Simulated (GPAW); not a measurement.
# Screening of a field by 1T-SrBr2 monolayer

How does 1T-SrBr2 monolayer screen a perpendicular field?

Calculated with GPAW 26.7.0; GPAW, PAW setups; layer in a repeated cell with vacuum, relaxation of atoms and in-plane cell, in the first sound run; inputs show where later runs differ.

## (1) Set-up

The cell holds 3 atoms: 2 Br and 1 Sr. Its edges and angles: a = 4.258 Å, b = 4.258 Å, c = 19.686 Å, α = 90.0°, β = 90.0°, γ = 120.0°. Vacuum lies along c.

Coordinates:

```cif
data_structure
_symmetry_space_group_name_H-M 'P 1'
_symmetry_Int_Tables_number 1
_cell_length_a 4.2583
_cell_length_b 4.2583
_cell_length_c 19.6856
_cell_angle_alpha 90.000
_cell_angle_beta 90.000
_cell_angle_gamma 120.000
_cell_volume 309.13
loop_
_atom_site_label
_atom_site_type_symbol
_atom_site_fract_x
_atom_site_fract_y
_atom_site_fract_z
_atom_site_occupancy
Br1 Br 0.66667 0.33333 0.40639 1
Sr2 Sr 0.00000 0.00000 0.50000 1
Br3 Br 0.33333 0.66667 0.59361 1
```

## (2) Relaxing the atoms

The atoms are relaxed first, since the surface dipole, and with it the work function, follows the positions of the outer layers.

Input file run.py:

```python
import json
import numpy as np
from ase import Atoms
from ase.filters import FrechetCellFilter
from ase.optimize import BFGS
from gpaw import GPAW, PW

slab = Atoms(
    ['Br', 'Sr', 'Br'],
    positions=[
        [2.12913, 1.22926, 8.00000],
        [0.00000, 0.00000, 9.84282],
        [-0.00000, 2.45851, 11.68564]],
    cell=[[4.25826, 0.0, 0.0], [-2.12913, 3.68777, 0.0], [0.0, 0.0, 19.6856]],
    pbc=[True, True, True])

slab.calc = GPAW(mode=PW(600), xc='PBE', kpts={'size': (9, 9, 1), 'gamma': True},
                 occupations={'name': 'fermi-dirac', 'width': 0.05}, nbands='160%',
                 convergence={'density': 1e-05}, maxiter=200,
                 symmetry={'tolerance': 1e-3}, txt='slab.txt')
result = {}
# The in-plane cell is free; stress needs a cell that repeats along all three vectors
path = []
opt = BFGS(FrechetCellFilter(slab, mask=[1, 1, 0, 0, 0, 1]), maxstep=0.2)
opt.attach(lambda: path.append((slab.get_potential_energy(), slab.positions.tolist(), slab.get_forces().tolist())))
result['relaxed'] = bool(opt.run(fmax=0.02, steps=45))
result['path'] = path
result['cell'] = slab.cell.tolist()
print('in-plane lattice', slab.cell.cellpar().round(4)[[0, 1, 5]])
energy = slab.get_potential_energy()
fermi = slab.calc.get_fermi_level()
v = slab.calc.get_electrostatic_potential().mean((0, 1)) - fermi
n = slab.calc.get_pseudo_density().mean((0, 1))
L = slab.cell[2, 2]
z = np.arange(len(v)) * L / len(v)
low, high = slab.positions[:, 2].min(), slab.positions[:, 2].max()
below, above = np.interp([low - 5.8, high + 5.8], z, v)
slopes = [np.interp(x, z, np.gradient(v, z)) for x in (low - 5.8, high + 5.8)]
eps = np.array([[slab.calc.get_eigenvalues(k, s) for k in range(len(slab.calc.get_ibz_k_points()))]
                for s in range(slab.calc.get_number_of_spins())]) - fermi
top, bottom = eps[eps < 0].max(), eps[eps > 0].min()
dipole = slab.get_dipole_moment()[2]
print(f'energy {energy:.4f} eV, Fermi level {fermi:.4f} eV, dipole {dipole:.5f} e A')
print(f'potential 5.8 A off the faces, from the Fermi level: lower {below:.4f} eV, upper {above:.4f} eV')
print(f'slope of the potential there: lower {slopes[0]:.5f}, upper {slopes[1]:.5f} eV/A')
print(f'nearest levels on the mesh: {top:.4f} and {bottom:.4f} eV')
print('magnetic moment', round(slab.get_magnetic_moment(), 3))
result.update(energy=energy, fermi=fermi, dipole=dipole, below=below, above=above, slopes=slopes, edges=[top, bottom],
              z=z.tolist(), v=v.tolist(), n=n.tolist(), positions=slab.positions.tolist(),
              forces=slab.get_forces(apply_constraint=False).tolist(), moments=slab.get_magnetic_moments().tolist())
json.dump(result, open('result.json', 'w'))
```

Launch:

```sh
$ OMP_NUM_THREADS=1 OPENBLAS_NUM_THREADS=1 python run.py
```

Log:

```text
Step          Energy          fmax
BFGS:    0      -11.123189        0.442444
BFGS:    1      -11.132154        0.424343
BFGS:    2      -11.289326        0.259830
BFGS:    3      -11.295350        0.236606
BFGS:    4      -11.300054        0.200871
BFGS:    5      -11.308155        0.167543
BFGS:    6      -11.313069        0.076774
BFGS:    7      -11.314154        0.014213
in-plane lattice [  4.6207   4.6207 120.    ]
energy -11.3142 eV, Fermi level -2.5088 eV, dipole 0.00045 e A
potential 5.8 A off the faces, from the Fermi level: lower 4.9063 eV, upper 4.9051 eV
slope of the potential there: lower 0.00024, upper 0.00023 eV/A
nearest levels on the mesh: -2.5854 and 2.4186 eV
magnetic moment 0.0
```

Elapsed: 2.6 min, on 1 thread of Intel Xeon Platinum 8559C (Emerald Rapids), shared host; peak memory 0.44 GiB.

Numbers from this step:

```yaml
dipole_along_the_normal: 4.47e-4 e·Å
levels_nearest_the_fermi_level_on_the_mesh: -2.585, 2.419 eV from the Fermi level
```

Table of electrostatic potential energy of an electron (without an applied field's), less the Fermi level, planar mean by z:

| z (Å) | electrostatic potential energy of an electron (without an applied field's), less the Fermi level, planar mean (eV) |
| --- | --- |
| 0.0 | 4.91 |
| 0.5 | 4.91 |
| 1.0 | 4.91 |
| 1.5 | 4.91 |
| 2.0 | 4.91 |
| 2.5 | 4.91 |
| 3.0 | 4.91 |
| 3.5 | 4.91 |
| 4.0 | 4.91 |
| 4.5 | 4.91 |
| 5.0 | 4.91 |
| 5.5 | 4.90 |
| 6.0 | 4.88 |
| 6.5 | 4.79 |
| 7.0 | 4.33 |
| 7.5 | 2.21 |
| 8.0 | -4.69 |
| 8.5 | -6.88 |
| 9.0 | -2.84 |
| 9.5 | -6.89 |
| 10.0 | -9.02 |
| 10.5 | -3.43 |
| 11.0 | -4.83 |
| 11.5 | -7.22 |
| 12.0 | 0.275 |
| 12.5 | 3.88 |
| 13.0 | 4.69 |
| 13.5 | 4.86 |
| 14.0 | 4.89 |
| 14.5 | 4.90 |
| 15.0 | 4.90 |
| 15.5 | 4.90 |
| 16.0 | 4.90 |
| 16.5 | 4.90 |
| 17.0 | 4.91 |
| 17.5 | 4.91 |
| 18.0 | 4.91 |
| 18.5 | 4.91 |
| 19.0 | 4.91 |
| 19.5 | 4.91 |

Table of pseudo valence density, planar mean by z:

z (Å), pseudo valence density, planar mean (e/Å³) and a bar:
```
      4.5      0.000 
      5.0      0.000 
      5.5      0.000 
      6.0      0.001 
      6.5      0.006 
      7.0      0.031 ##
      7.5      0.128 #########
      8.0      0.223 ################
      8.5      0.237 #################
      9.0      0.245 ##################
      9.5      0.340 #########################
     10.0      0.407 ##############################
     10.5      0.256 ###################
     11.0      0.251 ##################
     11.5      0.218 ################
     12.0      0.181 #############
     12.5      0.055 ####
     13.0      0.012 #
     13.5      0.002 
     14.0      0.001 
     14.5      0.000 
     15.0      0.000
```

The relaxation lowered the energy of the cell by 0.191 eV (energies extrapolated to zero smearing; the optimiser's log prints free energies). The largest force left on a free atom is 0.0057 eV/Å.

## (3) Plane waves, PBE

With the geometry fixed, the planar mean of the potential gives the vacuum level on each side.

This step: GPAW, PAW setups; slab in vacuum (GPAW 26.7.0).

The cell differs from the one that the last finished run ended in (c 19.686 → 19.115 Å).

Edit run.py of step 2 so:

```diff
@@ -3,4 +3,2 @@
 from ase import Atoms
-from ase.filters import FrechetCellFilter
-from ase.optimize import BFGS
 from gpaw import GPAW, PW
@@ -10,21 +8,14 @@
     positions=[
-        [2.12913, 1.22926, 8.00000],
-        [0.00000, 0.00000, 9.84282],
-        [-0.00000, 2.45851, 11.68564]],
-    cell=[[4.25826, 0.0, 0.0], [-2.12913, 3.68777, 0.0], [0.0, 0.0, 19.6856]],
-    pbc=[True, True, True])
+        [2.31036, 1.33389, 8.00000],
+        [0.00000, -0.00000, 9.55736],
+        [0.00000, 2.66777, 11.11472]],
+    cell=[[4.62072, 0.0, 0.0], [-2.31036, 4.00167, 0.0], [0.0, 0.0, 19.1147]],
+    pbc=[True, True, False])
 
-slab.calc = GPAW(mode=PW(600), xc='PBE', kpts={'size': (9, 9, 1), 'gamma': True},
+slab.calc = GPAW(mode=PW(400), xc='PBE', kpts={'size': (9, 9, 1), 'gamma': True},
                  occupations={'name': 'fermi-dirac', 'width': 0.05}, nbands='160%',
                  convergence={'density': 1e-05}, maxiter=200,
+                 poissonsolver={'dipolelayer': 'xy'},
                  symmetry={'tolerance': 1e-3}, txt='slab.txt')
 result = {}
-# The in-plane cell is free; stress needs a cell that repeats along all three vectors
-path = []
-opt = BFGS(FrechetCellFilter(slab, mask=[1, 1, 0, 0, 0, 1]), maxstep=0.2)
-opt.attach(lambda: path.append((slab.get_potential_energy(), slab.positions.tolist(), slab.get_forces().tolist())))
-result['relaxed'] = bool(opt.run(fmax=0.02, steps=45))
-result['path'] = path
-result['cell'] = slab.cell.tolist()
-print('in-plane lattice', slab.cell.cellpar().round(4)[[0, 1, 5]])
 energy = slab.get_potential_energy()
```

Log:

```text
energy -11.2914 eV, Fermi level -2.6235 eV, dipole 0.00021 e A
potential 5.8 A off the faces, from the Fermi level: lower 5.0932 eV, upper 5.0908 eV
slope of the potential there: lower 0.00001, upper -0.00001 eV/A
nearest levels on the mesh: -2.3991 and 2.6058 eV
magnetic moment 0.0
```

Run time: 14 s. Hardware: 1 thread; peak memory 0.24 GiB.

Numbers from this step:

- dipole along the normal: 2.11e-4 e·Å
- levels nearest the Fermi level on the mesh: -2.399, 2.606 eV from the Fermi level
- upper work function: 5.091 eV
- lower work function: 5.093 eV
- upper ionisation energy: 7.490 eV

The electrostatic potential energy of an electron (without an applied field's), less the Fermi level, planar mean by z:

| z (Å) | electrostatic potential energy of an electron (without an applied field's), less the Fermi level, planar mean (eV) |
| --- | --- |
| 0.0 | 5.09 |
| 0.5 | 5.09 |
| 1.0 | 5.09 |
| 1.5 | 5.09 |
| 2.0 | 5.09 |
| 2.5 | 5.09 |
| 3.0 | 5.09 |
| 3.5 | 5.09 |
| 4.0 | 5.09 |
| 4.5 | 5.09 |
| 5.0 | 5.09 |
| 5.5 | 5.08 |
| 6.0 | 5.03 |
| 6.5 | 4.80 |
| 7.0 | 3.70 |
| 7.5 | -0.947 |
| 8.0 | -7.57 |
| 8.5 | -3.65 |
| 9.0 | -4.09 |
| 9.5 | -9.40 |
| 10.0 | -5.40 |
| 10.5 | -2.90 |
| 11.0 | -7.41 |
| 11.5 | -2.81 |
| 12.0 | 3.11 |
| 12.5 | 4.67 |
| 13.0 | 5.00 |
| 13.5 | 5.07 |
| 14.0 | 5.09 |
| 14.5 | 5.09 |
| 15.0 | 5.09 |
| 15.5 | 5.09 |
| 16.0 | 5.09 |
| 16.5 | 5.09 |
| 17.0 | 5.09 |
| 17.5 | 5.09 |
| 18.0 | 5.09 |
| 18.5 | 5.09 |
| 19.0 | 5.09 |

The pseudo valence density, planar mean by z:

| z (Å) | pseudo valence density, planar mean (e/Å³) |
| --- | --- |
| 0.00 | 0 |
| 0.64 | 0 |
| 1.27 | 0 |
| 1.91 | 0 |
| 2.55 | 0 |
| 3.19 | 0 |
| 3.82 | 4.1e-6 |
| 4.46 | 2.6e-5 |
| 5.31 | 3.8e-4 |
| 5.95 | 0.00278 |
| 6.58 | 0.0206 |
| 7.22 | 0.129 |
| 7.86 | 0.219 |
| 8.50 | 0.253 |
| 9.13 | 0.309 |
| 9.77 | 0.391 |
| 10.41 | 0.244 |
| 11.04 | 0.220 |
| 11.68 | 0.191 |
| 12.32 | 0.0397 |
| 12.96 | 0.00540 |
| 13.59 | 7.4e-4 |
| 14.44 | 5.2e-5 |
| 15.08 | 6.7e-6 |
| 15.72 | 1.4e-6 |
| 16.35 | 0 |
| 16.99 | 0 |
| 17.63 | 0 |
| 18.27 | 0 |
| 18.90 | 0 |

The layer is gapped, so the Fermi level lies somewhere inside the gap, set by smearing and numerics, and these work functions are no property of the material; the band edges below the vacuum level are. The potential is flat to 6.4e-6 eV/Å where it is read, so the vacuum is wide enough.

## (4) Field on

A uniform field along the normal polarises the slab; the atoms stay fixed, so this is the electronic response alone.

Edit run.py of step 3 so:

```diff
@@ -4,2 +4,3 @@
 from gpaw import GPAW, PW
+from gpaw.external import ConstantElectricField
 
@@ -18,2 +19,3 @@
                  poissonsolver={'dipolelayer': 'xy'},
+                 external=ConstantElectricField(-0.2, [0, 0, 1]),
                  symmetry={'tolerance': 1e-3}, txt='slab.txt')
```

Log:

```text
energy -11.2996 eV, Fermi level -2.9584 eV, dipole -0.08233 e A
potential 5.8 A off the faces, from the Fermi level: lower 5.0247 eV, upper 5.8304 eV
slope of the potential there: lower 0.00001, upper -0.00000 eV/A
nearest levels on the mesh: -2.0601 and 2.9192 eV
magnetic moment 0.0
```

The job ended after 37 s (1 thread; peak memory 0.34 GiB).

This step gave:

```
dipole along the normal                                         : -0.08233 e·Å
levels nearest the Fermi level on the mesh                      : -2.060, 2.919 eV from the Fermi level
potential below the slab, the applied field's own ramp left out : 5.025 eV from the Fermi level
potential above the slab, the applied field's own ramp left out : 5.830 eV from the Fermi level
```

Table of electrostatic potential energy of an electron (without an applied field's), less the Fermi level, planar mean by z:

z (Å), electrostatic potential energy of an electron (without an applied field's), less the Fermi level, planar mean (eV) and a bar from the least value:
```
      0.0       5.43 #############################
      0.5       5.02 ############################
      1.0       5.02 ############################
      1.5       5.02 ############################
      2.0       5.02 ############################
      2.5       5.02 ############################
      3.0       5.02 ############################
      3.5       5.02 ############################
      4.0       5.02 ############################
      4.5       5.02 ############################
      5.0       5.02 ############################
      5.5       5.01 ############################
      6.0       4.97 ############################
      6.5       4.75 ############################
      7.0       3.68 ##########################
      7.5      -0.91 ################
      8.0      -7.46 ###
      8.5      -3.47 ###########
      9.0      -3.83 ###########
      9.5      -9.07 
     10.0      -5.01 ########
     10.5      -2.43 #############
     11.0      -6.86 ####
     11.5      -2.19 ##############
     12.0       3.79 ##########################
     12.5       5.39 #############################
     13.0       5.73 ##############################
     13.5       5.81 ##############################
     14.0       5.83 ##############################
     14.5       5.83 ##############################
     15.0       5.83 ##############################
     15.5       5.83 ##############################
     16.0       5.83 ##############################
     16.5       5.83 ##############################
     17.0       5.83 ##############################
     17.5       5.83 ##############################
     18.0       5.83 ##############################
     18.5       5.83 ##############################
     19.0       5.56 #############################
```

Force by atom:

| atom | x (eV/Å) | y (eV/Å) | z (eV/Å) | size |
| --- | --- | --- | --- | --- |
| Br1 | 0.000 | 0.000 | 0.054 | 0.054 |
| Sr2 | 0.000 | 0.000 | -0.123 | 0.123 |
| Br3 | 0.000 | 0.000 | 0.069 | 0.069 |

The dipole is now -0.0823 e Å, against 2.1e-4 in the run without a field.

## (5) Field on

Edit run.py of step 4 so:

```diff
@@ -19,3 +19,3 @@
                  poissonsolver={'dipolelayer': 'xy'},
-                 external=ConstantElectricField(-0.2, [0, 0, 1]),
+                 external=ConstantElectricField(-0.1, [0, 0, 1]),
                  symmetry={'tolerance': 1e-3}, txt='slab.txt')
```

Log:

```text
energy -11.2934 eV, Fermi level -2.9567 eV, dipole -0.04116 e A
potential 5.8 A off the faces, from the Fermi level: lower 5.2239 eV, upper 5.6268 eV
slope of the potential there: lower 0.00001, upper -0.00000 eV/A
nearest levels on the mesh: -2.0649 and 2.9337 eV
magnetic moment 0.0
```

Wall time 35 s (1 thread); peak memory 0.34 GiB.

This step gave:

```yaml
dipole_along_the_normal: -0.04116 e·Å
levels_nearest_the_fermi_level_on_the_mesh: -2.065, 2.934 eV from the Fermi level
potential_below_the_slab_the_applied_field_s_own_ramp_left_out: 5.224 eV from the Fermi level
potential_above_the_slab_the_applied_field_s_own_ramp_left_out: 5.627 eV from the Fermi level
```

The electrostatic potential energy of an electron (without an applied field's), less the Fermi level, planar mean by z:

z (Å), electrostatic potential energy of an electron (without an applied field's), less the Fermi level, planar mean (eV) and a bar from the least value:
```
      0.0       5.43 ##############################
      0.5       5.22 #############################
      1.0       5.22 #############################
      1.5       5.22 #############################
      2.0       5.22 #############################
      2.5       5.22 #############################
      3.0       5.22 #############################
      3.5       5.22 #############################
      4.0       5.22 #############################
      4.5       5.22 #############################
      5.0       5.22 #############################
      5.5       5.21 #############################
      6.0       5.17 #############################
      6.5       4.94 #############################
      7.0       3.85 ##########################
      7.5      -0.76 #################
      8.0      -7.35 ####
      8.5      -3.39 ############
      9.0      -3.80 ###########
      9.5      -9.07 
     10.0      -5.04 ########
     10.5      -2.50 #############
     11.0      -6.97 ####
     11.5      -2.33 ##############
     12.0       3.62 ##########################
     12.5       5.19 #############################
     13.0       5.53 ##############################
     13.5       5.61 ##############################
     14.0       5.62 ##############################
     14.5       5.63 ##############################
     15.0       5.63 ##############################
     15.5       5.63 ##############################
     16.0       5.63 ##############################
     16.5       5.63 ##############################
     17.0       5.63 ##############################
     17.5       5.63 ##############################
     18.0       5.63 ##############################
     18.5       5.63 ##############################
     19.0       5.49 ##############################
```

Force by atom:

| atom | x (eV/Å) | y (eV/Å) | z (eV/Å) | size |
| --- | --- | --- | --- | --- |
| Br1 | 0.0000 | 0.0000 | 0.0243 | 0.0243 |
| Sr2 | 0.0000 | 0.0000 | -0.0617 | 0.0617 |
| Br3 | 0.0000 | 0.0000 | 0.0376 | 0.0376 |

The dipole is now -0.0412 e Å, against 2.1e-4 in the run without a field.

## (6) Field on

Edit run.py of step 5 so:

```diff
@@ -19,3 +19,3 @@
                  poissonsolver={'dipolelayer': 'xy'},
-                 external=ConstantElectricField(-0.1, [0, 0, 1]),
+                 external=ConstantElectricField(-0.05, [0, 0, 1]),
                  symmetry={'tolerance': 1e-3}, txt='slab.txt')
```

Log:

```text
energy -11.2919 eV, Fermi level -2.9564 eV, dipole -0.02058 e A
potential 5.8 A off the faces, from the Fermi level: lower 5.3243 eV, upper 5.5257 eV
slope of the potential there: lower 0.00001, upper -0.00000 eV/A
nearest levels on the mesh: -2.0659 and 2.9374 eV
magnetic moment 0.0
```

It took 34 s on 1 thread; peak memory 0.34 GiB.

(Part 1 of 2 ends here.)

[Logs are printed without paths, hosts, clocks, repeated set-up lines and the standing remarks that a program may print on its own settings, such as how far it seeks lower states.]

[Hosts, paths, dates, database ids (printed as entryN), source tags and the programs' standing remarks are cut or masked in the printed files.]
